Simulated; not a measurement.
# Calculated records

```
! title: Surface bands of Co(0001), 13 layers
! method: plane-wave DFT, PBE, built-in PAW
! program: unnamed code
! settings of one run: cutoff 420 eV, 18×18×1 k-mesh, Fermi-Dirac occupations, smearing width 0.05 eV, collinear spin, surface Co(0001), 13 layers, PAW set soft 2, starting moments on Co, summing to 22.1 μB
! cost: 3 runs, 27 min in all on 4 threads of Arm Neoverse V1, shared host (the runs of this entry)
! notes: The run is spin-polarised, with a total moment of 21.17 μB a cell (absolute 23.44). The program’s warnings: xc potential rough in thin density. The in-plane lattice is held at a typed value, so part of the relaxation answers the strain against the functional’s own lattice constant. Image-potential states are missing at this level, since the potential falls off too fast in the vacuum.
! work function: 4.93 eV
! surface-weighted level nearest the Fermi level at the zone centre: 0.0668 eV
! surface-weighted level nearest the Fermi level at K: 0.845 eV
! surface-weighted level nearest the Fermi level at M: -0.547 eV
CELL_PARAMETERS angstrom
2.51000 0.00000 0.00000
1.25500 2.17372 0.00000
0.00000 0.00000 42.42732
ATOMIC_POSITIONS crystal
Co 0.00000 0.00000 0.21504
Co 0.66667 0.66667 0.26099
Co 0.00000 0.00000 0.30902
Co 0.66667 0.66667 0.35606
Co 0.00000 0.00000 0.40404
Co 0.66667 0.66667 0.45202
Co 0.00000 0.00000 0.50000
Co 0.66667 0.66667 0.54798
Co 0.00000 0.00000 0.59596
Co 0.66667 0.66667 0.64394
Co 0.00000 0.00000 0.69098
Co 0.66667 0.66667 0.73901
Co 0.00000 0.00000 0.78496
```

[Logs are printed without paths, hosts, clocks, repeated set-up lines and the standing remarks that a program may print on its own settings, such as how far it seeks lower states.]

[Hosts, paths, dates, database ids (printed as entryN), source tags and the programs' standing remarks are cut or masked in the printed files.]

[Maps of the electrostatic potential energy from the program leave out the sawtooth potential of an applied field or a dipole correction, so their vacuum need not be flat; planar profiles and work functions include it.]
